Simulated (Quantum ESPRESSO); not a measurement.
# F-CC-F chair, 1 layer: a series in biaxial strain, part 4 of 6

Wanted: a table for F-CC-F chair, 1 layer against biaxial strain, and what can be fitted to it.

Quantum ESPRESSO 7.5; plane-wave DFT, PBE, GBRV ultrasoft pseudopotentials.

So far. Step 2 (Variable-cell relaxation of the reference):  The last row is no step: it is a fresh SCF in the final cell with a new plane-wave basis, -1 meV from the row before.

### 6. Bands along a path, -4 %

Bands along a path place the edges.

File m0.bands.in:

```
&control
  prefix = 'm0.bands'
  outdir = './out'
  pseudo_dir = './pseudo'
  calculation = 'bands'
/
&system
  ibrav = 0
  nat = 4
  ntyp = 2
  ecutwfc = 40
  ecutrho = 200
  occupations = 'smearing'
  smearing = 'fd'
  degauss = 0.002
  nbnd = 17
/
&electrons
  conv_thr = 1e-07
  mixing_beta = 0.4
  electron_maxstep = 120
  mixing_mode = 'plain'
/
ATOMIC_SPECIES
  F   18.9984  f_pbe_v1.4.uspp.F.UPF
  C   12.0110  c_pbe_v1.2.uspp.F.UPF
CELL_PARAMETERS angstrom
  2.50122835200000 0.00000000000000 0.00000000000000
  -1.25061417600000 2.16612729312000 0.00000000000000
  0.00000000000000 0.00000000000000 18.16666666700000
ATOMIC_POSITIONS crystal
  F   0.666666666700 0.333333333300 0.410380985000
  C   0.666666666700 0.333333333300 0.486338679400
  C   0.333333333300 0.666666666700 0.513661320600
  F   0.333333333300 0.666666666700 0.589619015000
K_POINTS crystal_b
4
  0.0000000000 0.0000000000 0.0000000000 12
  0.5000000000 0.0000000000 0.0000000000 12
  0.3333333333 0.3333333333 0.0000000000 12
  0.0000000000 0.0000000000 0.0000000000 1
```

The run is started by

```console
$ cp -r out/m0.scf.save out/m0.bands.save
$ cp out/m0.scf.xml out/m0.bands.xml
$ OMP_NUM_THREADS=1 mpirun -n 4 pw.x -nk 4 -in m0.bands.in > m0.bands.out
```

What it wrote:

```text
[banner, memory and clock lines left out]
Program PWSCF v.7.5 starts

          URL

     Atomic positions and unit cell read from directory:
     ./out/m0.bands.save/

     Message from routine setup:
     using ibrav=0 with symmetry is DISCOURAGED, use correct ibrav instead

     G-vector sticks info

     bravais-lattice index     =            0
     lattice parameter (alat)  =       4.7266  a.u.
     unit-cell volume          =     664.2157 (a.u.)^3
     number of atoms/cell      =            4
     number of atomic types    =            2
     number of electrons       =        22.00
     number of Kohn-Sham states=           17
     kinetic-energy cutoff     =      40.0000  Ry
     charge density cutoff     =     200.0000  Ry
     Exchange-correlation= SLA  PW   PBE  PBE
                           (   1   4   3   4   0   0   0)

     celldm(1)=   4.726637  celldm(2)=   0.000000  celldm(3)=   0.000000
     celldm(4)=   0.000000  celldm(5)=   0.000000  celldm(6)=   0.000000

     crystal axes: (cart. coord. in units of alat)
               a(1) = (   1.000000   0.000000   0.000000 )
               a(2) = (  -0.500000   0.866025   0.000000 )
               a(3) = (   0.000000   0.000000   7.263098 )

     reciprocal axes: (cart. coord. in units 2 pi/alat)
               b(1) = (  1.000000  0.577350 -0.000000 )
               b(2) = (  0.000000  1.154701  0.000000 )
               b(3) = (  0.000000 -0.000000  0.137682 )

     PseudoPot. # 1 for F  read from file:
     ./pseudo/f_pbe_v1.4.uspp.F.UPF
     Pseudo is Ultrasoft, Zval =  7.0
     Generated by new atomic code, or converted to UPF format
     Using radial grid of  799 points,  4 beta functions with:
                l(1) =   0
                l(2) =   0
                l(3) =   1
                l(4) =   1
     Q(r) pseudized with  8 coefficients,  rinner =    0.950   0.950   0.950

     PseudoPot. # 2 for C  read from file:
     ./pseudo/c_pbe_v1.2.uspp.F.UPF
     Pseudo is Ultrasoft + core correction, Zval =  4.0
     Generated by new atomic code, or converted to UPF format
     Using radial grid of  721 points,  4 beta functions with:
                l(1) =   0
                l(2) =   0
                l(3) =   1
                l(4) =   1
     Q(r) pseudized with  8 coefficients,  rinner =    1.100   1.100   1.100

     atomic species   valence    mass     pseudopotential
     F                 7.00    18.99840     F ( 1.00)
     C                 4.00    12.01100     C ( 1.00)

     12 Sym. Ops., with inversion, found

   Cartesian axes

     site n.     atom                  positions (alat units)
         1        F      tau(   1) = (   0.5000000   0.2886751   2.9806373  )
         2        C      tau(   2) = (   0.5000000   0.2886751   3.5323255  )
         3        C      tau(   3) = (  -0.0000000   0.5773503   3.7307725  )
         4        F      tau(   4) = (  -0.0000000   0.5773503   4.2824607  )

     number of k points=    37  Fermi-Dirac smearing, width (Ry)=  0.0020
                       cart. coord. in units 2pi/alat
        k(    1) = (   0.0000000   0.0000000   0.0000000), wk =   0.0540541
        k(    2) = (   0.0416667   0.0240563   0.0000000), wk =   0.0540541
        k(    3) = (   0.0833333   0.0481125   0.0000000), wk =   0.0540541
        k(    4) = (   0.1250000   0.0721688   0.0000000), wk =   0.0540541
        k(    5) = (   0.1666667   0.0962250   0.0000000), wk =   0.0540541
        k(    6) = (   0.2083333   0.1202813   0.0000000), wk =   0.0540541
        k(    7) = (   0.2500000   0.1443376   0.0000000), wk =   0.0540541
        k(    8) = (   0.2916667   0.1683938   0.0000000), wk =   0.0540541
        k(    9) = (   0.3333333   0.1924501   0.0000000), wk =   0.0540541
        k(   10) = (   0.3750000   0.2165064   0.0000000), wk =   0.0540541
        k(   11) = (   0.4166667   0.2405626   0.0000000), wk =   0.0540541
        k(   12) = (   0.4583333   0.2646189   0.0000000), wk =   0.0540541
        k(   13) = (   0.5000000   0.2886751   0.0000000), wk =   0.0540541
        k(   14) = (   0.4861111   0.3127314   0.0000000), wk =   0.0540541
        k(   15) = (   0.4722222   0.3367877   0.0000000), wk =   0.0540541
        k(   16) = (   0.4583333   0.3608439   0.0000000), wk =   0.0540541
        k(   17) = (   0.4444444   0.3849002   0.0000000), wk =   0.0540541
        k(   18) = (   0.4305556   0.4089564   0.0000000), wk =   0.0540541
        k(   19) = (   0.4166667   0.4330127   0.0000000), wk =   0.0540541
        k(   20) = (   0.4027778   0.4570690   0.0000000), wk =   0.0540541
        k(   21) = (   0.3888889   0.4811252   0.0000000), wk =   0.0540541
        k(   22) = (   0.3750000   0.5051815   0.0000000), wk =   0.0540541
        k(   23) = (   0.3611111   0.5292377   0.0000000), wk =   0.0540541
        k(   24) = (   0.3472222   0.5532940   0.0000000), wk =   0.0540541
        k(   25) = (   0.3333333   0.5773503   0.0000000), wk =   0.0540541
        k(   26) = (   0.3055556   0.5292377   0.0000000), wk =   0.0540541
        k(   27) = (   0.2777778   0.4811252   0.0000000), wk =   0.0540541
        k(   28) = (   0.2500000   0.4330127   0.0000000), wk =   0.0540541
        k(   29) = (   0.2222222   0.3849002   0.0000000), wk =   0.0540541
        k(   30) = (   0.1944444   0.3367877   0.0000000), wk =   0.0540541
        k(   31) = (   0.1666667   0.2886751   0.0000000), wk =   0.0540541
        k(   32) = (   0.1388889   0.2405626   0.0000000), wk =   0.0540541
        k(   33) = (   0.1111111   0.1924501   0.0000000), wk =   0.0540541
        k(   34) = (   0.0833333   0.1443376   0.0000000), wk =   0.0540541
        k(   35) = (   0.0555556   0.0962250   0.0000000), wk =   0.0540541
        k(   36) = (   0.0277778   0.0481125   0.0000000), wk =   0.0540541
        k(   37) = (   0.0000000   0.0000000   0.0000000), wk =   0.0540541

     Dense  grid:    31907 G-vectors     FFT dimensions: (  24,  24, 160)

     Smooth grid:    22819 G-vectors     FFT dimensions: (  20,  20, 144)

     The potential is recalculated from file :
     ./out/m0.bands.save/charge-density

     negative rho (up, down):  2.474E-04 0.000E+00
     Starting wfcs are   16 randomized atomic wfcs +    1 random wfcs

     Band Structure Calculation
     Davidson diagonalization with overlap

     ethr =  4.55E-10,  avg # of iterations = 33.8

     End of band structure calculation

          k = 0.0000 0.0000 0.0000 (  2853 PWs)   bands (ev):

   -29.3262 -28.7396 -20.6346 -12.7407  -9.5725  -7.4206  -7.4206  -6.2298
    -6.2298  -3.4193  -3.4193  -0.4736   3.7687   4.1293   4.4168   4.4168
     4.6766

          k = 0.0417 0.0241 0.0000 (  2861 PWs)   bands (ev):

   -29.3064 -28.7250 -20.6058 -12.7215  -9.5822  -7.5635  -7.4666  -6.2736
    -6.2381  -3.5514  -3.4687  -0.3701   3.8208   4.1844   4.4401   4.5503
     4.7370

          k = 0.0833 0.0481 0.0000 (  2851 PWs)   bands (ev):

   -29.2480 -28.6817 -20.5194 -12.6649  -9.6135  -7.9661  -7.5993  -6.4018
    -6.2636  -3.9013  -3.6029  -0.1062   3.9754   4.3252   4.5326   4.9090
     4.9303

          k = 0.1250 0.0722 0.0000 (  2840 PWs)   bands (ev):

   -29.1535 -28.6122 -20.3758 -12.5741  -9.6761  -8.5657  -7.8043  -6.6022
    -6.3062  -4.3849  -3.7902   0.2335   4.2218   4.4832   4.7593   5.1800
     5.5044

          k = 0.1667 0.0962 0.0000 (  2824 PWs)   bands (ev):

   -29.0275 -28.5204 -20.1751 -12.4556  -9.8209  -9.2515  -8.0613  -6.8514
    -6.3644  -4.9356  -3.9978   0.5868   4.4847   4.7135   5.1244   5.5431
     6.2070

          k = 0.2083 0.1203 0.0000 (  2830 PWs)   bands (ev):

   -28.8762 -28.4118 -19.9178 -12.3224 -10.3363  -9.6772  -8.3473  -7.1220
    -6.4347  -5.5066  -4.2028   0.9181   4.6608   5.1417   5.5948   5.9911
     6.9701

          k = 0.2500 0.1443 0.0000 (  2814 PWs)   bands (ev):

   -28.7077 -28.2934 -19.6041 -12.2168 -11.1312  -9.8553  -8.6395  -7.3886
    -6.5117  -6.0632  -4.3914   1.2123   4.8205   5.6867   6.1612   6.4998
     7.7301

          k = 0.2917 0.1684 0.0000 (  2824 PWs)   bands (ev):

   -28.5321 -28.1733 -19.2339 -12.4247 -11.6623 -10.0133  -8.9177  -7.6331
    -6.5897  -6.5781  -4.5568   1.4675   4.9823   6.2376   6.8207   6.9917
     8.1522

          k = 0.3333 0.1925 0.0000 (  2842 PWs)   bands (ev):

   -28.3605 -28.0610 -18.8073 -13.1883 -11.6399 -10.1718  -9.1654  -7.8451
    -7.0275  -6.6628  -4.6956   1.6900   5.1352   6.3952   7.5030   7.6100
     8.5056

          k = 0.3750 0.2165 0.0000 (  2842 PWs)   bands (ev):

   -28.2050 -27.9655 -18.3246 -14.0429 -11.5140 -10.3201  -9.3700  -8.0202
    -7.3917  -6.7256  -4.8052   1.8855   5.2610   6.0979   8.3299   8.4716
     9.2658

          k = 0.4167 0.2406 0.0000 (  2842 PWs)   bands (ev):

   -28.0779 -27.8953 -17.7889 -14.8683 -11.3975 -10.4425  -9.5222  -8.1542
    -7.6565  -6.7738  -4.8845   2.0511   5.3312   5.7628   9.3159   9.4367
     9.8094

          k = 0.4583 0.2646 0.0000 (  2852 PWs)   bands (ev):

   -27.9919 -27.8551 -17.2193 -15.6190 -11.3178 -10.5242  -9.6159  -8.2404
    -7.8155  -6.8040  -4.9325   2.1692   5.2908   5.5974   9.9981  10.4043
    10.4728

          k = 0.5000 0.2887 0.0000 (  2856 PWs)   bands (ev):

   -27.9606 -27.8430 -16.8240 -16.0756 -11.2893 -10.5532  -9.6474  -8.2704
    -7.8685  -6.8142  -4.9486   2.2133   5.2352   5.5760  10.0599  11.0846
    11.4585

          k = 0.4861 0.3127 0.0000 (  2852 PWs)   bands (ev):

   -27.9581 -27.8413 -16.8146 -16.0647 -11.2886 -10.5505  -9.6994  -8.2735
    -7.8619  -6.8260  -4.9783   2.2844   5.2420   5.6051   9.9852  11.1246
    11.4755

          k = 0.4722 0.3368 0.0000 (  2854 PWs)   bands (ev):

   -27.9507 -27.8362 -16.7863 -16.0322 -11.2878 -10.5425  -9.8496  -8.2829
    -7.8424  -6.8601  -5.0641   2.4870   5.2618   5.6954   9.7936  11.2173
    11.5266

          k = 0.4583 0.3608 0.0000 (  2850 PWs)   bands (ev):

   -27.9386 -27.8280 -16.7393 -15.9787 -11.2933 -10.5302 -10.0802  -8.2992
    -7.8103  -6.9130  -5.1962   2.7917   5.2936   5.8565   9.5355  11.3240
    11.6114

          k = 0.4444 0.3849 0.0000 (  2850 PWs)   bands (ev):

   -27.9225 -27.8172 -16.6737 -15.9053 -11.3222 -10.5151 -10.3571  -8.3229
    -7.7660  -6.9790  -5.3633   3.1562   5.3354   6.1040   9.2435  11.4240
    11.7297

          k = 0.4306 0.4090 0.0000 (  2836 PWs)   bands (ev):

   -27.9029 -27.8046 -16.5896 -15.8139 -11.4190 -10.6167 -10.4991  -8.3546
    -7.7102  -7.0514  -5.5544   3.5343   5.3841   6.4563   8.9364  11.4996
    11.8806

          k = 0.4167 0.4330 0.0000 (  2840 PWs)   bands (ev):

   -27.8807 -27.7911 -16.4871 -15.7075 -11.6496 -10.7742 -10.4850  -8.3938
    -7.6439  -7.1226  -5.7601   3.8871   5.4353   6.9254   8.6273  11.5278
    12.0631

          k = 0.4028 0.4571 0.0000 (  2832 PWs)   bands (ev):

   -27.8569 -27.7777 -16.3665 -15.5911 -12.0019 -10.8219 -10.4760  -8.4391
    -7.5684  -7.1858  -5.9719   4.1950   5.4829   7.5062   8.3280  11.4921
    12.2749

          k = 0.3889 0.4811 0.0000 (  2836 PWs)   bands (ev):

   -27.8327 -27.7655 -16.2280 -15.4737 -12.4034 -10.8122 -10.4755  -8.4870
    -7.4858  -7.2356  -6.1821   4.4578   5.5177   8.0513   8.1737  11.3937
    12.5116

          k = 0.3750 0.5052 0.0000 (  2835 PWs)   bands (ev):

   -27.8093 -27.7560 -16.0718 -15.3713 -12.7980 -10.7763 -10.4869  -8.5326
    -7.3999  -7.2686  -6.3815   4.6854   5.5269   7.8126   8.8892  11.2447
    12.7612

          k = 0.3611 0.5292 0.0000 (  2839 PWs)   bands (ev):

   -27.7880 -27.7505 -15.8981 -15.3134 -13.1371 -10.7271 -10.5126  -8.5704
    -7.3186  -7.2834  -6.5574   4.8889   5.4944   7.6295   9.6000  11.0590
    12.9830

          k = 0.3472 0.5533 0.0000 (  2843 PWs)   bands (ev):

   -27.7701 -27.7503 -15.7070 -15.3441 -13.3659 -10.6706 -10.5537  -8.5953
    -7.2793  -7.2603  -6.6875   5.0775   5.4062   7.5173  10.2247  10.8484
    13.0604

          k = 0.3333 0.5774 0.0000 (  2841 PWs)   bands (ev):

   -27.7569 -27.7569 -15.4987 -15.4987 -13.4432 -10.6096 -10.6096  -8.6040
    -7.2569  -7.2569  -6.7364   5.2575   5.2575   7.4810  10.6235  10.6235
    13.0281

          k = 0.3056 0.5292 0.0000 (  2843 PWs)   bands (ev):

   -27.7952 -27.7495 -16.0982 -15.0308 -13.2131 -10.7566 -10.4790  -8.5673
    -7.3972  -7.1601  -6.5990   4.8152   5.6069   7.5970  10.1629  10.4053
    12.4855

          k = 0.2778 0.4811 0.0000 (  2837 PWs)   bands (ev):

   -27.8726 -27.7731 -16.8281 -14.4947 -12.7223 -10.9327 -10.3352  -8.4542
    -7.5351  -7.0029  -6.3408   4.2679   5.9523   7.8538   9.5532   9.7353
    11.0916

          k = 0.2500 0.4330 0.0000 (  2845 PWs)   bands (ev):

   -27.9920 -27.8313 -17.5400 -13.8922 -12.1315 -11.1212 -10.1659  -8.2592
    -7.5922  -6.7988  -6.0461   3.6849   6.2828   8.0882   8.6392   9.4232
     9.7706

          k = 0.2222 0.3849 0.0000 (  2843 PWs)   bands (ev):

   -28.1500 -27.9229 -18.1893 -13.2330 -11.5140 -11.3058  -9.9521  -7.9785
    -7.5652  -6.5611  -5.7317   3.0977   6.5175   7.8354   8.0146   8.6016
     8.7927

          k = 0.1944 0.3368 0.0000 (  2837 PWs)   bands (ev):

   -28.3375 -28.0415 -18.7633 -12.5683 -11.4331 -10.9293  -9.6730  -7.6225
    -7.4647  -6.2948  -5.4014   2.5211   6.3906   7.2000   7.4249   7.7158
     8.0398

          k = 0.1667 0.2887 0.0000 (  2841 PWs)   bands (ev):

   -28.5412 -28.1776 -19.2598 -12.1723 -11.2295 -10.4398  -9.3101  -7.3037
    -7.2288  -5.9865  -5.0535   1.9624   5.8869   6.4377   6.6090   7.0982
     7.4933

          k = 0.1389 0.2406 0.0000 (  2829 PWs)   bands (ev):

   -28.7458 -28.3192 -19.6791 -12.2189 -10.5275 -10.0853  -8.8701  -7.0989
    -6.8623  -5.6021  -4.6887   1.4260   5.3344   5.7168   5.8654   6.4316
     6.9299

          k = 0.1111 0.1925 0.0000 (  2827 PWs)   bands (ev):

   -28.9361 -28.4544 -20.0223 -12.3722  -9.8538  -9.6837  -8.4070  -6.8720
    -6.5823  -5.1183  -4.3178   0.9147   4.8232   5.1630   5.2468   5.8309
     6.3277

          k = 0.0833 0.1443 0.0000 (  2833 PWs)   bands (ev):

   -29.0986 -28.5720 -20.2897 -12.5219  -9.7109  -8.8493  -7.9901  -6.6442
    -6.3989  -4.5665  -3.9677   0.4336   4.3801   4.7629   4.7896   5.3443
     5.6910

          k = 0.0556 0.0962 0.0000 (  2851 PWs)   bands (ev):

   -29.2224 -28.6628 -20.4811 -12.6402  -9.6279  -8.1214  -7.6733  -6.4379
    -6.2924  -4.0223  -3.6776  -0.0006   4.0443   4.4152   4.5620   4.9840
     5.0674

          k = 0.0278 0.0481 0.0000 (  2867 PWs)   bands (ev):

   -29.2999 -28.7201 -20.5962 -12.7151  -9.5855  -7.6089  -7.4830  -6.2866
    -6.2424  -3.5919  -3.4861  -0.3375   3.8381   4.2030   4.4481   4.5934
     4.7567

          k = 0.0000 0.0000 0.0000 (  2853 PWs)   bands (ev):

   -29.3262 -28.7396 -20.6346 -12.7407  -9.5725  -7.4206  -7.4206  -6.2298
    -6.2298  -3.4193  -3.4193  -0.4736   3.7687   4.1293   4.4168   4.4168
     4.6766

     XML data file, pseudopotentials, collected wavefunctions

                                        0.00s GPU  (     309 calls)
```

Wall time 3.9 s (4 MPI ranks of Arm Neoverse V1, shared host); peak memory 0.27 GiB.

Band numbers count within the set of bands kept for display. Electronic bands along the path, in eV, zero at the highest filled level of the SCF mesh; v1 is the highest filled band, c1 the lowest empty one:

| point | v4 | v3 | v2 | v1 | c1 |
| --- | --- | --- | --- | --- | --- |
| Γ | -2.81 | -2.81 | 0.00 | 0.00 | 2.95 |
| halfway | -3.97 | -3.09 | -2.64 | -0.97 | 4.63 |
| M | -4.85 | -4.45 | -3.39 | -1.53 | 5.63 |
| halfway | -4.97 | -4.22 | -3.70 | -2.34 | 7.31 |
| K | -5.18 | -3.84 | -3.84 | -3.32 | 8.68 |
| halfway | -3.88 | -3.81 | -2.57 | -1.63 | 5.38 |
| Γ | -2.81 | -2.81 | 0.00 | 0.00 | 2.95 |

The electronic bands as a text plot (rows in eV, shown from -8.0 to 8.7 only):

```
    8.3 |                             ++++++
    7.6 |                          +++      ++
    6.9 |                         +           ++
    6.2 |                      +++              ++++
    5.5 |               +++++++                     ++
    4.9 |         ++++++                              ++
    4.2 |      +++                                      ++++
    3.5 |   +++                                             ++
    2.8 |+++                                                  +++
    2.1 |
    1.4 |
    0.7 |
    0.0 |****                                               *****
   -0.7 |   ********                                    ******
   -1.4 |      **   ************                    ********
   -2.1 |        *              ****            ****  **
   -2.8 |***********                ***     ****  ****    *******
   -3.5 |    *****  ****************** ***********  ********
   -4.2 |******   ************************************      *****
   -4.9 |   ********    **************************      ******
   -5.6 |      **   ****                            ****  **
   -6.3 |*************  ********                ****    *********
   -7.0 |        *    **************************    ****
   -7.7 |         **     ***************  ************
         Γ                   M           K                      Γ
```

Along this path the valence top lies at Γ and the conduction bottom at Γ.

(Continued in part 5 of 6.)

[Logs are printed without paths, hosts, clocks, repeated set-up lines and the standing remarks that a program may print on its own settings, such as how far it seeks lower states.]

[Hosts, paths, dates, database ids (printed as entryN), source tags and the programs' standing remarks are cut or masked in the printed files.]

[Maps of the electrostatic potential energy from the unnamed code leave out the sawtooth potential of an applied field or a dipole correction, so their vacuum need not be flat; planar profiles and work functions include it.]
